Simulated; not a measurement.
## λ, α²F and ρ(T) of ErBi (Fm-3m)

The plan: relax ErBi (Fm-3m), check its phonons, and, if the lattice is stable, compute its Eliashberg function and ρ(T).

Method: DFT PBEsol, scalar-relativistic, plane waves, PAW, the trivalent lanthanide norm-conserving with 4f in the core.

This is a report of a sequence of runs, with most program output left out.

**1. The structure**

It takes space group Fm-3m (No. 225, cubic). The conventional cell has a = 6.186 Å, b = 6.186 Å, c = 6.186 Å, α = 90.00°, β = 90.00°, γ = 90.00°. Nearest to Er lie 6 Bi at 3.09 Å. Bi has 6 Er at 3.09 Å nearest. Farther neighbours are not listed.

**2. Relaxation**

Lattice constant and positions set the bands and the force constants, so the cell is relaxed first.

input.yaml

```yaml
crystal:
  lattice:
    - [0.0, 3.093, 3.093]
    - [3.093, 0.0, 3.093]
    - [3.093, 3.093, 0.0]
  atoms:
    - { symbol: Er, position: [0.5, 0.5, 0.5] }
    - { symbol: Bi, position: [0.0, 0.0, 0.0] }
kpoints:
  mp_grid: { grid: [8, 8, 8] }
hamiltonian:
  xc: pbesol
  pseudopotentials:
    kind: paw
    paw: { Er: "pseudopotentials/pbe/nc/lanthanide_3plus/Er.nc.paw" }
scf:
  occupations: { method: gaussian, width: 0.1 }
output:
  forces: true
  stress: true
  eigenvalues: true
relax:
  adjacent_minimum: "off"
  f_tol: 0.005
  max_steps: 80
  cell: { stress_tol: 0.05 }
```

Launch:

```
dft run input.yaml --threads 4 --pin off --max-ram 10240MiB --backend cpu --events-out ev --progress --plain --runs-dir out
```

Elapsed: 5 s, on 4 threads of Arm Neoverse V1, shared host; peak memory 0.45 GiB.

The files freeze the 4f shell of Er into the core, so its moment is left out.

Little changed from the start: no atom moved by 0.005 Å and no cell edge by 0.1 %.

This step gave:

| Quantity | Value |
| --- | --- |
| pressure | -2.44e-4 GPa |
| volume per atom | 29.54 Å³ |
| metallic on mesh | yes |
| gap on the k-mesh | 0 eV |

The largest force is now zero by symmetry and the largest stress component 2.4e-4 GPa, small enough for phonons.

**3. Phonons: q 2×2×2, k 4×4×4**

Couplings are defined for a stable lattice alone, so phonons come first.

input.yaml

```yaml
crystal:
  lattice:
    - [0.0, 3.0914414272, 3.0914414272]
    - [3.0914414272, 0.0, 3.0914414272]
    - [3.0914414272, 3.0914414272, 0.0]
  atoms:
    - { symbol: Er, position: [0.5, 0.5, 0.5] }
    - { symbol: Bi, position: [0.0, 0.0, 0.0] }
kpoints:
  mp_grid: { grid: [4, 4, 4] }
hamiltonian:
  xc: pbesol
  pseudopotentials:
    kind: paw
    paw: { Er: "pseudopotentials/pbe/nc/lanthanide_3plus/Er.nc.paw" }
scf:
  occupations: { method: methfessel_paxton, width: 0.2 }
output:
  eigenvalues: true
phonons:
  method: dfpt
  qmesh: [2, 2, 2]
  temperatures: { t_max: 1000, t_step: 50 }
  qpath:
    path:
      - [[0.0, 0.0, 0.0], [0.5, 0.0, 0.5], [0.625, 0.25, 0.625]]
      - [[0.375, 0.375, 0.75], [0.0, 0.0, 0.0], [0.5, 0.5, 0.5], [0.5, 0.25, 0.75], [0.5, 0.0, 0.5]]
    npoints: 10
```

Run time: 14 s. Hardware: 4 threads; peak memory 0.61 GiB.

Numbers from this step:

```yaml
zero_point_energy: 0.03243 eV/cell
share_of_imaginary_modes_in_the_plain_interpolation_between_solved_wavevectors: 0
highest_frequency_solved_or_plainly_interpolated: 127.0 cm⁻¹
debye_temperature_second_moment: 169 K
```

Solved on the 2×2×2 mesh alone; all other wavevectors are interpolated. Phonon branches along the path, in cm⁻¹:

| point | branch 1 | branch 2 | branch 3 | branch 4 | branch 5 | branch 6 |
| --- | --- | --- | --- | --- | --- | --- |
| Γ | 0 | 0 | 0 | 115 | 115 | 115 |
| halfway | 40 | 40 | 90 | 95 | 115 | 115 |
| X | 42 | 42 | 46 | 108 | 108 | 127 |
| halfway | 46 | 48 | 51 | 107 | 109 | 126 |
| U | 52 | 55 | 70 | 102 | 111 | 125 |
| jump to K | 52 | 55 | 70 | 102 | 111 | 125 |
| halfway | 46 | 67 | 86 | 95 | 112 | 118 |
| Γ | 0 | 0 | 0 | 115 | 115 | 115 |
| halfway | 52 | 52 | 72 | 107 | 107 | 120 |
| L | 84 | 84 | 89 | 89 | 104 | 123 |
| halfway | 64 | 66 | 90 | 92 | 114 | 121 |
| W | 51 | 51 | 86 | 86 | 121 | 121 |
| halfway | 46 | 49 | 60 | 103 | 112 | 126 |
| X | 42 | 42 | 46 | 108 | 108 | 127 |

Lowest modes at the softest wavevector of the mesh. The modes at q = (0.000, 0.500, 0.500) (shares of kinetic energy by element, %):

| mode | frequency (cm⁻¹) | Er % | Bi % |
| --- | --- | --- | --- |
| 1 | 42.0 | 51 | 49 |
| 2 | 42.0 | 51 | 49 |
| 3 | 46.1 | 50 | 50 |
| 4 | 108.0 | 49 | 51 |
| 5 | 108.0 | 49 | 51 |
| 6 | 127.0 | 50 | 50 |

Displacements in mode 2 (42.0 cm⁻¹), the largest set to 1, in the home cell:
```
Er1  0.00 -1.00  0.34
Bi2  0.00  0.88 -0.30
```

Displacements in mode 6 (127.0 cm⁻¹), the largest set to 1, in the home cell:
```
Er1 -1.00  0.00  0.00
Bi2  0.89  0.00  0.00
```

Among the solved wavevectors the lowest mode, translations apart, is 42 cm⁻¹, so these are real on this k mesh.

**4. Electron–phonon run: q 2×2×2, k 4×4×4, scattering 8×8×8**

A first run on coarse meshes.

Edit input.yaml of step 3 so:

```diff
@@ -28 +28,6 @@
     npoints: 10
+  electrical_resistivity:
+    mesh: [8, 8, 8]
+    temperatures: [20.0, 50.0, 77.0, 100.0, 150.0, 200.0, 300.0, 400.0, 600.0, 800.0]
+  superconductivity: { mesh: [8, 8, 8], eliashberg_equations: false }
+  electron_occupations: "off"
```

Run time: 27 s. Hardware: 4 threads; peak memory 1.2 GiB; 94 s of CPU time.

Numbers from this step:

```
resistivity at 300 K                 : 29.63 μΩ cm
coupling constant λ                  : 0.1351
density of states at the Fermi level : 0.1651 states/eV a spin and cell
log mean phonon energy ħω_log        : 11.42 meV
transport coupling constant λ_tr     : 0.1446, 0.1446, 0.1446 (xx, yy, zz)
Drude plasma energy                  : 2.362, 2.362, 2.362 eV (xx, yy, zz)
resistivity times mean free path     : 57.92, 57.92, 57.92 × 10⁻¹⁶ Ω m² (xx, yy, zz)
second-moment phonon energy ħω₂      : 12.39 meV
coupling λ by branch                 : 0.00732, 0.0114, 0.0171, 0.0364, 0.0414, 0.0213 (branches by rank of frequency)
```

Some points of the scattering mesh along the symmetry lines, up to three branches each (those of largest λ), at most 39 rows; the frequencies are those of the scattering step, which can differ from the solved and plainly interpolated ones; single rows converge slowly. Mode couplings:

| q1 | q2 | q3 | branch | ħω (meV) | λ_q | half width (meV) |
| --- | --- | --- | --- | --- | --- | --- |
| 0.25 | 0 | 0.25 | 3 | 11.13 | 0.14 | 0.00902 |
| 0.25 | 0 | 0.25 | 4 | 11.81 | 0.0595 | 0.00431 |
| 0.25 | 0 | 0.25 | 5 | 14.22 | 0.0508 | 0.00532 |
| 0.5 | 0 | 0.5 | 3 | 5.72 | 0.0896 | 0.00152 |
| 0.5 | 0 | 0.5 | 4 | 13.39 | 0.198 | 0.0184 |
| 0.5 | 0 | 0.5 | 5 | 13.39 | 0.198 | 0.0184 |
| 0.375 | 0.375 | 0.75 | 1 | 6.4 | 0.0126 | 2.69e-4 |
| 0.375 | 0.375 | 0.75 | 3 | 8.64 | 0.0113 | 4.39e-4 |
| 0.375 | 0.375 | 0.75 | 4 | 12.71 | 0.118 | 0.00988 |
| 0.125 | 0.125 | 0.25 | 3 | 7.83 | 0.0597 | 0.0019 |
| 0.125 | 0.125 | 0.25 | 5 | 14.21 | 0.275 | 0.0288 |
| 0.125 | 0.125 | 0.25 | 6 | 14.47 | 0.0556 | 0.00605 |
| 0.25 | 0.25 | 0.25 | 4 | 13.25 | 0.013 | 0.00118 |
| 0.25 | 0.25 | 0.25 | 5 | 13.25 | 0.013 | 0.00118 |
| 0.25 | 0.25 | 0.25 | 6 | 14.88 | 0.125 | 0.0143 |
| 0.5 | 0.5 | 0.5 | 3 | 11.07 | 1.18e-6 | 7.48e-8 |
| 0.5 | 0.5 | 0.5 | 4 | 11.07 | 1.18e-6 | 7.48e-8 |
| 0.5 | 0.5 | 0.5 | 6 | 15.23 | 1.61e-6 | 1.94e-7 |
| 0.5 | 0.25 | 0.75 | 1 | 6.35 | 0.0128 | 2.68e-4 |
| 0.5 | 0.25 | 0.75 | 2 | 6.35 | 0.0128 | 2.68e-4 |
| 0.5 | 0.25 | 0.75 | 4 | 10.67 | 0.00901 | 5.32e-4 |
| 0.5 | 0 | 0.5 | 3 | 5.72 | 0.0896 | 0.00152 |
| 0.5 | 0 | 0.5 | 4 | 13.39 | 0.198 | 0.0184 |
| 0.5 | 0 | 0.5 | 5 | 13.39 | 0.198 | 0.0184 |

By its own test the run is not converged in the mesh. λ = 0.135 and 29.6 μΩ cm at 300 K. The run's own test puts 87 % between its two finest meshes on the component of the resistivity at 300 K that moves most, so it is not converged.

**5. Coupling and resistivity: q 2×2×2, k 6×6×6, scattering 12×12×12**

The next rung changes the k mesh of the density and its response; the scattering mesh, which samples the Fermi surface; the phonon self-energy between the q points, now taken in.

Edit input.yaml of step 4 so:

```diff
@@ -9,3 +9,3 @@
 kpoints:
-  mp_grid: { grid: [4, 4, 4] }
+  mp_grid: { grid: [6, 6, 6] }
 hamiltonian:
@@ -29,5 +29,4 @@
   electrical_resistivity:
-    mesh: [8, 8, 8]
+    mesh: [12, 12, 12]
     temperatures: [20.0, 50.0, 77.0, 100.0, 150.0, 200.0, 300.0, 400.0, 600.0, 800.0]
-  superconductivity: { mesh: [8, 8, 8], eliashberg_equations: false }
-  electron_occupations: "off"
+  superconductivity: { mesh: [12, 12, 12] }
```

The job ended after 63 s (4 threads; peak memory 1.5 GiB).

Numbers from this step:

```yaml
zero_point_energy: 0.03272 eV/cell
highest_frequency_solved_or_plainly_interpolated: 127.2 cm⁻¹
debye_temperature_second_moment: 171 K
resistivity_at_300_k: 22.79 μΩ cm
coupling_constant_lambda: 0.1187
density_of_states_at_the_fermi_level: 0.1453 states/eV a spin and cell
log_mean_phonon_energy_omega_log: 10.38 meV
transport_coupling_constant_lambda_tr: 0.1269, 0.1269, 0.1269 (xx, yy, zz)
drude_plasma_energy: 2.555, 2.555, 2.555 eV (xx, yy, zz)
resistivity_times_mean_free_path: 55.81, 55.81, 55.81 × 10⁻¹⁶ Ω m² (xx, yy, zz)
coupling_lambda_by_branch: 0.0126, 0.0143, 0.0157, 0.0278, 0.028, 0.0202 (branches by rank of frequency)
```

Phonon-limited, linearised Boltzmann equation on a 12x12x12 mesh. Resistivity, along x against temperature:

| temperature (K) | resistivity, along x (μΩ cm) |
| --- | --- |
| 20 | 0.170 |
| 50 | 1.89 |
| 77 | 4.33 |
| 100 | 6.42 |
| 150 | 10.7 |
| 200 | 14.8 |
| 300 | 22.8 |
| 400 | 30.7 |
| 600 | 46.2 |
| 800 | 61.6 |

By its own test the run is not converged in the mesh. λ = 0.119 and 22.8 μΩ cm at 300 K, against 0.135 and 29.6 in the run with q 2×2×2, k 4×4×4, scattering 8×8×8 (-12.1 % and -23.1 %). N(E_F) moves by -12.0 % and the coupling-weighted phonon energy by -0.0 %; λ goes as N/ω², which would give -12.0 % if the matrix elements stayed. The run's own test puts 59 % between its two finest meshes on the component of the resistivity at 300 K that moves most, more than that change.

**6. Electron–phonon run: volume × 1.02**

A change of volume stiffens or softens the phonons and widens or narrows the bands.

input.yaml, the sections that differ from step 5:

```yaml
crystal:
  lattice:
    - [0.0, 3.1119151459, 3.1119151459]
    - [3.1119151459, 0.0, 3.1119151459]
    - [3.1119151459, 3.1119151459, 0.0]
  atoms:
    - { symbol: Er, position: [0.5, 0.5, 0.5] }
    - { symbol: Bi, position: [0.0, 0.0, 0.0] }
kpoints:
  mp_grid: { grid: [4, 4, 4] }
phonons:
  method: dfpt
  qmesh: [2, 2, 2]
  temperatures: { t_max: 1000, t_step: 50 }
  qpath:
    path:
      - [[0.0, 0.0, 0.0], [0.5, 0.0, 0.5], [0.625, 0.25, 0.625]]
      - [[0.375, 0.375, 0.75], [0.0, 0.0, 0.0], [0.5, 0.5, 0.5], [0.5, 0.25, 0.75], [0.5, 0.0, 0.5]]
    npoints: 10
  electrical_resistivity:
    mesh: [8, 8, 8]
    temperatures: [20.0, 50.0, 77.0, 100.0, 150.0, 200.0, 300.0, 400.0, 600.0, 800.0]
  electron_occupations: "off"
# hamiltonian, scf, output: as in step 5
```

The job ended after 26 s (4 threads; peak memory 1.2 GiB).

This step gave:

| Property | Result |
| --- | --- |
| volume per atom | 30.14 Å³ |
| zero point energy | 0.03141 eV/cell |
| highest frequency, solved or plainly interpolated | 121.8 cm⁻¹ |
| Debye temperature (second moment) | 164 K |
| resistivity at 300 K | 31.74 μΩ cm |
| coupling constant λ | 0.126 |
| density of states at the Fermi level | 0.1515 states/eV a spin and cell |
| log mean phonon energy ħω_log | 11.09 meV |
| transport coupling constant λ_tr | 0.1348, 0.1348, 0.1348 (xx, yy, zz) |
| Drude plasma energy | 2.23, 2.23, 2.23 eV (xx, yy, zz) |
| resistivity times mean free path | 64.79, 64.79, 64.79 × 10⁻¹⁶ Ω m² (xx, yy, zz) |
| second-moment phonon energy ħω₂ | 11.99 meV, from the broadened α²F curve |
| coupling λ by branch | 0.00695, 0.0103, 0.0154, 0.0353, 0.0386, 0.0194 (branches by rank of frequency) |

Resistivity, by row:

| T (K) | ρ_xx (μΩ cm) | ρ_yy | ρ_zz | ρ by Ziman's lowest order, mean | ρ by relaxation times, mean | within 2 % of the coarser mesh |
| --- | --- | --- | --- | --- | --- | --- |
| 20 | 0.144 | 0.144 | 0.144 | 0.23 | 0.1489 | no |
| 50 | 2.712 | 2.712 | 2.712 | 3.11 | 2.59 | no |
| 77 | 6.264 | 6.264 | 6.264 | 6.561 | 5.944 | no |
| 100 | 9.203 | 9.203 | 9.203 | 9.423 | 8.723 | no |
| 150 | 15.18 | 15.18 | 15.18 | 15.34 | 14.38 | no |
| 200 | 20.84 | 20.84 | 20.84 | 21 | 19.75 | no |
| 300 | 31.74 | 31.74 | 31.74 | 31.98 | 30.08 | no |
| 400 | 42.34 | 42.34 | 42.34 | 42.77 | 40.13 | no |
| 600 | 63.08 | 63.08 | 63.08 | 64.14 | 59.72 | no |
| 800 | 83.46 | 83.46 | 83.46 | 85.43 | 78.89 | no |

Some states were left unconverged by the eigensolver. By its own test the run is not converged in the mesh. λ = 0.126 and 31.7 μΩ cm at 300 K, against 0.135 and 29.6 in the run with q 2×2×2, k 4×4×4, scattering 8×8×8 (-6.7 % and +7.1 %). N(E_F) moves by -8.2 % and the coupling-weighted phonon energy by -3.2 %; λ goes as N/ω², which would give -2.0 % if the matrix elements stayed. The run's own test puts 82 % between its two finest meshes on the component of the resistivity at 300 K that moves most, more than that change; on the next coarser mesh the mean ρ changes by +4.7 % between the two runs, against +7.1 % on the finest.

**7. Electron–phonon run: q 3×3×3, k 9×9×9, scattering 12×12×12**

The next rung changes the q mesh, which sets the reach of the force constants and couplings; the k mesh of the density and its response.

input.yaml, the sections that differ from step 6:

```yaml
crystal:
  lattice:
    - [0.0, 3.0914414272, 3.0914414272]
    - [3.0914414272, 0.0, 3.0914414272]
    - [3.0914414272, 3.0914414272, 0.0]
  atoms:
    - { symbol: Er, position: [0.5, 0.5, 0.5] }
    - { symbol: Bi, position: [0.0, 0.0, 0.0] }
kpoints:
  mp_grid: { grid: [9, 9, 9] }
phonons:
  method: dfpt
  qmesh: [3, 3, 3]
  temperatures: { t_max: 1000, t_step: 50 }
  qpath:
    path:
      - [[0.0, 0.0, 0.0], [0.5, 0.0, 0.5], [0.625, 0.25, 0.625]]
      - [[0.375, 0.375, 0.75], [0.0, 0.0, 0.0], [0.5, 0.5, 0.5], [0.5, 0.25, 0.75], [0.5, 0.0, 0.5]]
    npoints: 10
  electrical_resistivity:
    mesh: [12, 12, 12]
    temperatures: [20.0, 50.0, 77.0, 100.0, 150.0, 200.0, 300.0, 400.0, 600.0, 800.0]
  superconductivity: { mesh: [12, 12, 12] }
# hamiltonian, scf, output: as in step 6
```

It took 5.2 min on 4 threads; peak memory 2.9 GiB.

Numbers from this step:

```
volume per atom                                   : 29.54 Å³
zero point energy                                 : 0.03316 eV/cell
highest frequency, solved or plainly interpolated : 129.5 cm⁻¹
Debye temperature (second moment)                 : 175 K
resistivity at 300 K                              : 22.59 μΩ cm
coupling constant λ                               : 0.1167
density of states at the Fermi level              : 0.145 states/eV a spin and cell
log mean phonon energy ħω_log                     : 10.68 meV
transport coupling constant λ_tr                  : 0.1256, 0.1256, 0.1256 (xx, yy, zz)
Drude plasma energy                               : 2.552, 2.552, 2.552 eV (xx, yy, zz)
resistivity times mean free path                  : 55.93, 55.93, 55.93 × 10⁻¹⁶ Ω m² (xx, yy, zz)
second-moment phonon energy ħω₂                   : 12.57 meV
coupling λ by branch                              : 0.0118, 0.0136, 0.0147, 0.0264, 0.0261, 0.024 (branches by rank of frequency)
```

By its own test the run is not converged in the mesh. λ = 0.117 and 22.6 μΩ cm at 300 K, against 0.119 and 22.8 in the run with q 2×2×2, k 6×6×6, scattering 12×12×12 (-1.7 % and -0.9 %).

(Continued in part 2 of 2.)

[Logs are printed without paths, hosts, clocks, repeated set-up lines and the standing remarks that a program may print on its own settings, such as how far it seeks lower states.]

[Hosts, paths, dates, database ids (printed as entryN), source tags and the programs' standing remarks are cut or masked in the printed files.]
